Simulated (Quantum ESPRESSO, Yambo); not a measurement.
# Quasiparticle gap of BP (honeycomb monolayer) in Yambo, part 2 of 2

Wanted: ground state, empty states, screening and self-energy for BP (honeycomb monolayer).

Quantum ESPRESSO 7.5 and Yambo 5.3.0; PBE and many-body steps on it, plane waves. Known limits of the many-body steps: not at the basis limit.

So far. Step 3 (Bands along the symmetry lines): The gap is 0.899 eV, as in the run before at this level. Step 4 (Empty states on the mesh, 6×6×1 mesh, 62 bands): On this mesh the gap is 0.899 eV.

## 5. Conversion and set-up

This step: Yambo 5.3.0; conversion and set-up on PBE, plane waves, norm-conserving pseudopotentials.

The states are converted to the many-body program's format and the q mesh is built.

Started as:

```
> (cd o/x.save; p2y > p2y.log; mv SAVE ../..); yambo > setup.log
```

Output:

```text
 Yambo, version 5.3.0

 [02] CORE Variables Setup
 =========================

  [02.01] Unit cells
  ==================

  Cell kind             :  HCP
  Atoms in the cell     :  B  P
  number of B  atoms    :  1
  number of P  atoms    :  1

  List of atomic masses
  Mass of B     :  10.81000
  Mass of P     :  30.97400

  List of atomic coordinates    : [cc]
  B1       : -0.30358E-09   3.5055       13.228      order 1
  P1       :   3.03583   1.75274  13.22808  order 2

  Alat factors          :   6.07166   5.25821  26.45617 [a.u.]
  Direct lattice volume :  844.6422 [a.u.]
  Direct lattice vectors:  A[ 1 ]  A[ 2 ]  A[ 3 ]
   A[ 1 ]:  1.000000 -0.000000  0.000000  [iru]
   6.071662 -0.000000  0.000000  [cc]
   A[ 2 ]: -0.500000  1.000000  0.000000  [iru]
  -3.035831  5.258214  0.000000  [cc]
   A[ 3 ]:  0.000000  0.000000  1.000000  [iru]
    0.00000   0.00000  26.45617  [cc]

  Recip. lattice volume :  0.293675 [a.u.]
  Recip. lattice vectors:  B[ 1 ]  B[ 2 ]  B[ 3 ]
   B[ 1 ]:  1.000000  0.500000  0.000000  [iku]
   1.034838  0.597464 -0.000000  [cc]
   B[ 2 ]:  0.000000  1.000000  0.000000  [iku]
   0.000000  1.194928 -0.000000  [cc]
   B[ 3 ]:  0.000000  0.000000  1.000000  [iku]
  -0.000000 -0.000000  0.237494  [cc]

  [02.02] Symmetries
  ==================

  Inversion symmetry    : yes
  Spatial inversion     : no
  Inversion index       :  13
  K-space Time-reversal : yes
  Magnetic symmetries   : no
  Time-reversal derived K-space symmetries:  13  24
  Group table correct   : yes
  Symmetries units      :  [cc]

   [S  1]:   1.0000       0.0000       0.0000     -0.40411E-16   1.0000       0.0000       0.0000       0.0000       1.0000
   [S  2]:  -1.0000       0.0000       0.0000      0.20932E-15   1.0000       0.0000       0.0000       0.0000      -1.0000
   [S  3]: -0.500000  0.866025  0.000000 -0.866025 -0.500000  0.000000  0.000000  0.000000  1.000000
[...]
[S  9]: -0.500000 -0.866025  0.000000  0.866025 -0.500000  0.000000  0.000000  0.000000 -1.000000
   [S 10]: -0.500000  0.866025  0.000000 -0.866025 -0.500000  0.000000  0.000000  0.000000 -1.000000
     [... 12 further rows ...]
   [S*23]: -0.500000 -0.866025 -0.000000 -0.866025  0.500000 -0.000000 -0.000000 -0.000000 -1.000000
   [S*24]: -0.500000  0.866025 -0.000000  0.866025  0.500000 -0.000000 -0.000000 -0.000000 -1.000000

  [02.03] Reciprocal space
  ========================

  nG shells         :  3110
  nG charge         :   63979
  nG WFs            :  10039
  nC WFs            :   8046
  G-vecs. in first 80 shells:  [ Number ]
     1    3    5    7    9   11   17   29   41
    53   55   67   69   81   93   95  107  113
   125  137  139  151  163  175  177  189  195
[...]
787   799   801   825   837   849   861   873
  ...
  Shell energy in first 80 shells:  [ mHa ]
[...]
IBZ K-points                                      :   7
  BZ  K-points                                      :   36

  K/Q-points units:
  rlu = crystal or reduced units; cc = cartesian coordinates; iku = interal k-units

  K [1]          [rlu]:  0.000000  0.000000  0.000000
         WF components:   7899
  K [2]          [rlu]:  0.000000  0.166667  0.000000
         WF components:   7968
  K [3]          [rlu]:  0.000000  0.333333  0.000000
         WF components:   7982
  K [4]          [rlu]:  0.000000 -0.500000  0.000000
         WF components:   8014
  K [5]          [rlu]:  0.166667  0.166667  0.000000
         WF components:   8008
  K [6]          [rlu]:  0.166667  0.333333  0.000000
         WF components:   8011
  K [7]          [rlu]:  0.333333  0.333333  0.000000
         WF components:   8046

  [02.05] Energies & Occupations
  ==============================

  [X] === General ===
  [X] Electronic Temperature                        :  0.000000  0.000000 [eV K]
  [X] Bosonic    Temperature                        :  0.000000  0.000000 [eV K]
  [X] Finite Temperature mode                       : no
  [X] El. density                                   :  0.63917E+23 [cm-3]
  [X] Fermi Level                                   : -2.490659 [eV]

  [X] === Gaps and Widths ===
  [X] Conduction Band Min                           :  0.898581 [eV]
  [X] Valence Band Max                              :  0.000000 [eV]
  [X] Filled Bands                                  :   4
  [X] Empty Bands                                   :    5   62
  [X] Direct Gap                                    :  0.898581 [eV]
  [X] Direct Gap localized at k                     :   7
  [X] Indirect Gap                                  :  0.898581 [eV]
  [X] Indirect Gap between kpts                     :   7   7
  [X] Last valence band width                       :  2.797049 [eV]
  [X] 1st conduction band width                     :  3.651640 [eV]

  E @ K [1]:  [eV]
  -13.68553  -4.13792  -1.66563  -1.66563   3.75799   4.65617   4.65617   5.07502
  occ @ K [1]
[...]
E @ K [2]:  [eV]
[...]
occ @ K [2]
[...]
E @ K [3]:  [eV]
[...]
occ @ K [3]
[...]
E @ K [4]:  [eV]
[...]
occ @ K [4]
[...]
E @ K [5]:  [eV]
[...]
occ @ K [5]
[...]
E @ K [6]:  [eV]
[...]
occ @ K [6]
[...]
E @ K [7]:  [eV]
  -10.26453  -7.90816  -6.26478   0.00000   0.89858   6.39671   7.27235   8.46026
  occ @ K [7]
   2.000000  2.000000  2.000000  2.000000  0.000000  0.000000  0.000000  0.000000

 [03] Transferred momenta grid and indexing
 ==========================================

 IBZ Q-points                                      :   7
 BZ  Q-points                                      :   36

 K/Q-points units:
 rlu = crystal or reduced units; cc = cartesian coordinates; iku = interal k-units

 Q [1]          [rlu]:  0.000000  0.000000  0.000000
 Q [2]          [rlu]: -0.77771E-17  0.16667       0.0000
 Q [3]          [rlu]: -0.15554E-16  0.33333       0.0000
 Q [4]          [rlu]:  0.23331E-16 -0.50000       0.0000
 Q [5]          [rlu]:  0.166667  0.166667  0.000000
 Q [6]          [rlu]:  0.166667  0.333333  0.000000
 Q [7]          [rlu]:  0.333333  0.333333  0.000000

  [03.01] X indexes
  =================

   [03.01.01] Sigma indexes
   ========================

 [06] Game Over & Game summary
```

## 6. Screening and self-energy, 6×6×1 mesh, 62 bands, screening to 129.3 eV

G0W0 replaces the xc potential by the self-energy, built once from these orbitals. Only a window of levels is corrected, while the sums run over the empty bands that the input names.

This step: G0W0 on PBE, plane waves, norm-conserving pseudopotentials.

File gw1.in:

```
HF_and_locXC
gw0
dyson
ppa
em1d
rim_cut
rim_w
RandQpts= 3000000
RandGvec= 100 RL
CUTGeo= "slab z"
RandGvecW= 9 RL
EXXRLvcs= 68 Ry
VXCRLvcs= 272 Ry
Chimod= "HARTREE"
% BndsRnXp
 1 | 62 |
%
NGsBlkXp= 9.5 Ry
% LongDrXp
 1 | 1 | 0 |
%
% GbndRnge
 1 | 62 |
%
DysSolver= "n"
ExtendOut
PPAPntXp= 27.21138 eV
% QPkrange
 1 | 7 | 1 | 8 |
%
```

Started as:

```
> OMP_NUM_THREADS=1 mpirun -n 8 yambo -F gw1.in -J gw1 -C gw1 > gw1.log
```

Output:

```text
 Yambo, version 5.3.0

 [02] CORE Variables Setup
 =========================

  [... cell, symmetries and grids as in the set-up ...]

  [02.05] Energies & Occupations
  ==============================

  [X] === General ===
  [X] Electronic Temperature                        :  0.000000  0.000000 [eV K]
  [X] Bosonic    Temperature                        :  0.000000  0.000000 [eV K]
  [X] Finite Temperature mode                       : no
  [X] El. density                                   :  0.63917E+23 [cm-3]
  [X] Fermi Level                                   : -2.490659 [eV]

  [X] === Gaps and Widths ===
  [X] Conduction Band Min                           :  0.898581 [eV]
  [X] Valence Band Max                              :  0.000000 [eV]
  [X] Filled Bands                                  :   4
  [X] Empty Bands                                   :    5   62
  [X] Direct Gap                                    :  0.898581 [eV]
  [X] Direct Gap localized at k                     :   7
  [X] Indirect Gap                                  :  0.898581 [eV]
  [X] Indirect Gap between kpts                     :   7   7
  [X] Last valence band width                       :  2.797049 [eV]
  [X] 1st conduction band width                     :  3.651640 [eV]

 [03] Transferred momenta grid and indexing
 ==========================================

 IBZ Q-points                                      :   7
 BZ  Q-points                                      :   36

 K/Q-points units:
 rlu = crystal or reduced units; cc = cartesian coordinates; iku = interal k-units

 Q [1]          [rlu]:  0.000000  0.000000  0.000000
 Q [2]          [rlu]: -0.77771E-17  0.16667       0.0000
 Q [3]          [rlu]: -0.15554E-16  0.33333       0.0000
 Q [4]          [rlu]:  0.23331E-16 -0.50000       0.0000
 Q [5]          [rlu]:  0.166667  0.166667  0.000000
 Q [6]          [rlu]:  0.166667  0.333333  0.000000
 Q [7]          [rlu]:  0.333333  0.333333  0.000000

 [04] Coloumb potential Random Integration (RIM)
 ===============================================

 Performing RIM of v_slab

  [04.01] RIM initialization
  ==========================

  * Diagonal components only detected *

  8 x (sBL volume)        :  0.065261 [a.u.]
  sBZ random points       :  3000000
  Points outside the sBZ  :  24000829
  RL volume               :  0.293675 [a.u.]
  Integrated volume       :  0.293665 [a.u.]

  [04.02] RIM integrals
  =====================

  Gamma point sphere radius             :  0.046762 [a.u.]
  Points outside the sphere             :  2398884
  [Int_sBZ(q=0) 1/q^2]*(Vol_sBZ)^(-1/3) =:  7.556487
                                 should be <:  7.795600

  Summary of Coulomb integrals for non-metallic bands |Q|[au] RIM/Bare

  Q [1] 0.100000E-4 0.969327 * Q [2] 0.199155 1.031047
  Q [5] 0.344946 1.033524 * Q [3] 0.398309 1.028817
  Q [6] 0.526914 1.019107 * Q [4] 0.597464 1.015072
  Q [7] 0.689892 1.011634
  Non-periodic chartesian directions : none
  Optical renormalization            :  26.45617 [au]
  Polarizability dimension           : length

 [05] Coloumb potential CutOffslab
 =================================

 Cut directionsZ
 Slab Cutoff:Z
 Symmetry test passed : yes

 [06] Dipoles
 ============

  [06.01] Setup: observables and procedures
  =========================================

 [07] Dynamic Dielectric Matrix (PPA)
 ====================================

 [SLK-Inversion]  Pools        :  2
 [SLK-Inversion]  BLACS grid   :  2  2

 [WR./gw1//ndb.pp]---------------------------------------------------------------
  Brillouin Zone Q/K grids (IBZ/BZ)                :    7   36    7   36
  RL vectors                                       :  10053 [WF]
  Coulomb cutoff potential                         : slab z
  Electronic Temperature                           :  0.000000 [K]
  Bosonic    Temperature                           :  0.000000 [K]
  PPA    diel. fun.  energies                      : Perdew, Burke & Ernzerhof(X)+Perdew, Burke & Ernzerhof(C)
  wavefunctions                                    : Perdew, Burke & Ernzerhof(X)+Perdew, Burke & Ernzerhof(C)
  Global Gauge                                     : length
  X matrix size                                    :   441
  X band range                                     :    1   62
  X e/h energy range                               : -1.000000 -1.000000 [eV]
  X Time ordering                                  : R
  X Hxc Kernel                                     : HARTREE
  X Drude frequency                                :  0.000000  0.000000
  X poles                                          :  100.0000 [o/o]
  RL vectors in the sum                            :  10053
  [r,Vnl] included                                 : yes
  Field direction                                  :  0.707107E-5  0.707107E-5   0.00000
  BZ energy Double Grid                            : no
  BZ energy DbGd points                            : 0
  BZ Q point size factor                           : -1.000000
  X Optical Averaged directions                    : none

 [08] Local Exchange-Correlation + Non-Local Fock
 ================================================

 [VXC] Plane waves :   63979
 [EXS] Plane waves :   7923

 QP @ state[ 1 ] K range:   1   7
 QP @ state[ 1 ] b range:   1   8

 [xc] Functional : Perdew, Burke & Ernzerhof(X)+Perdew, Burke & Ernzerhof(C)
 [xc] LIBXC used to calculate xc functional
  PP Number of Atomic Species                      :  2
  NLCC RL compoments                               :   63979
  PP Number of Atomic Species                      :  2
  NLCC RL compoments                               :   63979

 [xc] E_xc :  -2.751192 [Ha]
      E_xc :  -5.502384 [Ry]

  Local XC kind (lXC) : Perdew, Burke & Ernzerhof(X)+Perdew, Burke & Ernzerhof(C)
  Non-Local XC kind (nlXC) : Hartree-Fock

  Corrections @ K [1] :  [eV]
 <1|nlXC|1> = -20.36057 -0.19043E-16 <1|lXC|1> = -12.36398 -0.84540E-33
 <2|nlXC|2> = -13.98771 -0.10006E-16 <2|lXC|2> = -10.11511 -0.38984E-29
 <3|nlXC|3> = -16.22673 -0.35809E-17 <3|lXC|3> = -13.54004  0.18882E-15
 <4|nlXC|4> = -16.22674  0.13887E-16 <4|lXC|4> = -13.54005 -0.23602E-16
 <5|nlXC|5> = -1.492942 -0.18575E-17 <5|lXC|5> = -4.001646 -0.11801E-16
 <6|nlXC|6> = -6.549077 -0.57219E-17 <6|lXC|6> = -11.86839 -0.94408E-16
 <7|nlXC|7> = -6.549068  0.24501E-18 <7|lXC|7> = -11.86839  0.94408E-16
 <8|nlXC|8> = -0.420384  0.30114E-18 <8|lXC|8> = -1.998155 -0.23602E-16

  Corrections @ K [2] :  [eV]
 <1|nlXC|1> = -20.21591 -0.27525E-16 <1|lXC|1> = -12.40216 -0.78031E-32
 <2|nlXC|2> = -13.74545 -0.28914E-17 <2|lXC|2> = -10.16810 -0.18882E-15
[...]
Corrections @ K [3] :  [eV]
[...]
Corrections @ K [4] :  [eV]
[...]
Corrections @ K [5] :  [eV]
[...]
Corrections @ K [6] :  [eV]
[...]
Corrections @ K [7] :  [eV]
[...]
<4|nlXC|4> = -11.96548 -0.32033E-17 <4|lXC|4> = -10.94821  0.56698E-32
 <5|nlXC|5> = -7.181362 -0.55810E-17 <5|lXC|5> = -10.56988 -0.94408E-16
 <6|nlXC|6> = -3.315391  0.27037E-17 <6|lXC|6> = -7.644866 -0.47204E-16
 <7|nlXC|7> = -5.011798 -0.56466E-18 <7|lXC|7> = -10.95562 -0.31043E-28
 <8|nlXC|8> = -4.846624  0.15492E-17 <8|lXC|8> = -10.16078  0.18882E-15

  [08.01] Hartree-Fock occupations report
  =======================================

  [Hartree-Fock] === General ===
  [Hartree-Fock] Electronic Temperature             :  0.000000  0.000000 [eV K]
  [Hartree-Fock] Bosonic    Temperature             :  0.000000  0.000000 [eV K]
  [Hartree-Fock] Finite Temperature mode            : no
  [Hartree-Fock] El. density                        :  0.63917E+23 [cm-3]
  [Hartree-Fock] Fermi Level                        : -2.490659 [eV]

  [Hartree-Fock] === Gaps and Widths ===
  [Hartree-Fock] Conduction Band Min                :  4.287103 [eV]
  [Hartree-Fock] Valence Band Max                   : -1.017272 [eV]
  [Hartree-Fock] Filled Bands                       :   4
  [Hartree-Fock] Empty Bands                        :    5   62
  [Hartree-Fock] Direct Gap                         :  5.304375 [eV]
  [Hartree-Fock] Direct Gap localized at k          :   7
  [Hartree-Fock] Indirect Gap                       :  5.304375 [eV]
  [Hartree-Fock] Indirect Gap between kpts          :   7   7
  [Hartree-Fock] Last valence band width            :  4.734672 [eV]
  [Hartree-Fock] 1st conduction band width          :  5.656622 [eV]

 [09] Dyson equation: Newton solver
 ==================================

  [09.01] RIM-W interpolation
  ===========================

  [WARNING] RIM-W works only for 2D semiconductors with slab cutoff
  Found compatible q grid: 2D
  q_min[ 1 ]:  0.16667      0.13798E-11   0.0000     [rlu]
   0.166667  0.083333  0.000000 [iku]
  q_min[ 2 ]:  0.77771E-17  0.16667       0.0000     [rlu]
   0.77771E-17  0.16667       0.0000     [iku]
  G-vectors :   9
  G-vectors loaded:   63
  Number of interpolated frequencies:  2

  Evaluating coefficients q = 0
  Evaluating coefficients q = 0

  [09.02] RIM-W integrals
  =======================

  8 x (sBL volume)        :  0.065261 [a.u.]
  sBZ random points       :  3000000
  Points outside the sBZ  :  24000829
  RL volume               :  0.293675 [a.u.]
  Integrated volume       :  0.293665 [a.u.]

  [09.03] RIM integrals
  =====================

  Comparison between head Wc = W - v averages: < Wc > [au] RIM-W/RIM

   < -Wc [Q = 1] > 0.475570E-1 0.101064E-3 * < -Wc [Q = 2] > 0.004699 0.004475
   < -Wc [Q = 3] > 0.749521E-3 0.729220E-3 * < -Wc [Q = 4] > 0.237672E-3 0.234471E-3
   < -Wc [Q = 5] > 0.001117 0.001078 * < -Wc [Q = 6] > 0.340794E-3 0.335176E-3
   < -Wc [Q = 7] > 0.156844E-3 0.155284E-3

  Comparison between head Wc = W - v averages: < Wc > [au] RIM-W/RIM

   < -Wc [G = 1,G`=0] > 0.475570E-1 0.101064E-3 * < -Wc [G = 2,G`=0] >-0.002528 0.000000
   < -Wc [G = 3,G`=0] >-0.002528 0.000000 * < -Wc [G = 4,G`=0] > 0.216807E-3  0.00000
   < -Wc [G = 5,G`=0] > 0.216807E-3  0.00000 * < -Wc [G = 6,G`=0] >-0.751395E-4  0.00000
   < -Wc [G = 7,G`=0] >-0.751395E-4  0.00000 * < -Wc [G = 8,G`=0] >-0.473313E-5  0.00000
   < -Wc [G = 9,G`=0] >-0.473313E-5  0.00000

 [10] G0W0 (W PPA)
 =================

 [  GW  ] Bands range     :    1   62
 [GW/PPA] G damping       :  0.100000 [eV]

 QP @ state[ 1 ] K range:   1   7
 QP @ state[ 1 ] b range:   1   8

  Sc/G bands                                       :    1   62
  Sc/G damping                                     :  0.100000 ev
  Sc bands terminator                              : no
  Sx RL components                                 :   7923

  QP @ state[ 1 ] K range                          :   1   7
  QP @ state[ 1 ] b range                          :   1   8
  GF energies kind                                 : Perdew, Burke & Ernzerhof(X)+Perdew, Burke & Ernzerhof(C)
  GF WF`s kind                                     : Perdew, Burke & Ernzerhof(X)+Perdew, Burke & Ernzerhof(C)
  Xs energies kind                                 : Perdew, Burke & Ernzerhof(X)+Perdew, Burke & Ernzerhof(C)
  Xs WF`s kind                                     : Perdew, Burke & Ernzerhof(X)+Perdew, Burke & Ernzerhof(C)

 [14] Game Over & Game summary
```

Numbers from this step:

| Quantity | Value |
| --- | --- |
| G0W0 gap on the mesh | 1.847 eV |
| starting gap on the mesh | 0.8986 eV |
| k of the valence top | 0.3333, 0.3333, 0 |
| k of the conduction bottom | 0.3333, 0.3333, 0 |
| least direct G0W0 gap on the computed points | 1.847 eV |
| Z at the valence top | 0.6733 |
| Z at the conduction bottom | 0.6692 |

The gap on the mesh goes from 0.90 eV to 1.85 eV, a correction of +0.95 eV.

Limits: finite bands, cutoff and mesh. v1 is the top filled band, c1 the lowest empty one. The levels before and after the correction (eV, zero at the valence-band top of each column):

```tsv
	conduction bottom	valence top
Kohn-Sham	0.90	0.00
G0W0	1.85	0.00
```

```tsv
	level	energy (eV)
Kohn-Sham	(0.333 0.333 0) v4	-10.264
Kohn-Sham	(0.333 0.333 0) v3	-7.908
Kohn-Sham	(0.333 0.333 0) v2	-6.265
Kohn-Sham	(0.333 0.333 0) v1	0.000
Kohn-Sham	(0.333 0.333 0) c1	0.899
Kohn-Sham	(0.333 0.333 0) c2	6.397
Kohn-Sham	(0.333 0.333 0) c3	7.272
Kohn-Sham	(0.333 0.333 0) c4	8.460
G0W0	(0.333 0.333 0) v4	-10.073
G0W0	(0.333 0.333 0) v3	-8.165
G0W0	(0.333 0.333 0) v2	-6.394
G0W0	(0.333 0.333 0) v1	0.000
G0W0	(0.333 0.333 0) c1	1.847
G0W0	(0.333 0.333 0) c2	7.204
G0W0	(0.333 0.333 0) c3	8.542
G0W0	(0.333 0.333 0) c4	9.618
```

## 7. Where the time went

Times are wall times on the hardware named with each run, good to a factor of about two.

```tsv
step	time	memory (GiB)
ground state	4.8 s	0.61
bands along the symmetry lines	2.9 s	0.48
empty states on the mesh	3.9 s	0.55
```

## 8. What came out

* PBE gap: 0.90 eV, direct
* G0W0 gap on the mesh: 1.85 eV
* GW settings: 6×6×1 mesh, 62 bands, screening to 129.3 eV, Godby-Needs plasmon pole
* known limits: not at the basis limit

In words: G0W0 moves the gap on the mesh from 0.90 eV to 1.85 eV (+0.95 eV), with Z of 0.67 and 0.67 at the edges. The dearest step here is «screening and self-energy». Bands and cutoff are finite, so the gap is not at the basis limit. The miss can reach some tenths of an eV and take either sign; the mesh is an error of its own.

[Paths, hosts, dates, memory and timing lines, banners, echoed tables and standing remarks are left out of the program output.]

[Logs are printed without paths, hosts, clocks, repeated set-up lines and the standing remarks that a program may print on its own settings, such as how far it seeks lower states.]

[Runs of the session that timed out or met a known fault of the program may be left out.]

[Hosts, paths, dates, database ids (printed as entryN), source tags and the programs' standing remarks are cut or masked in the printed files.]
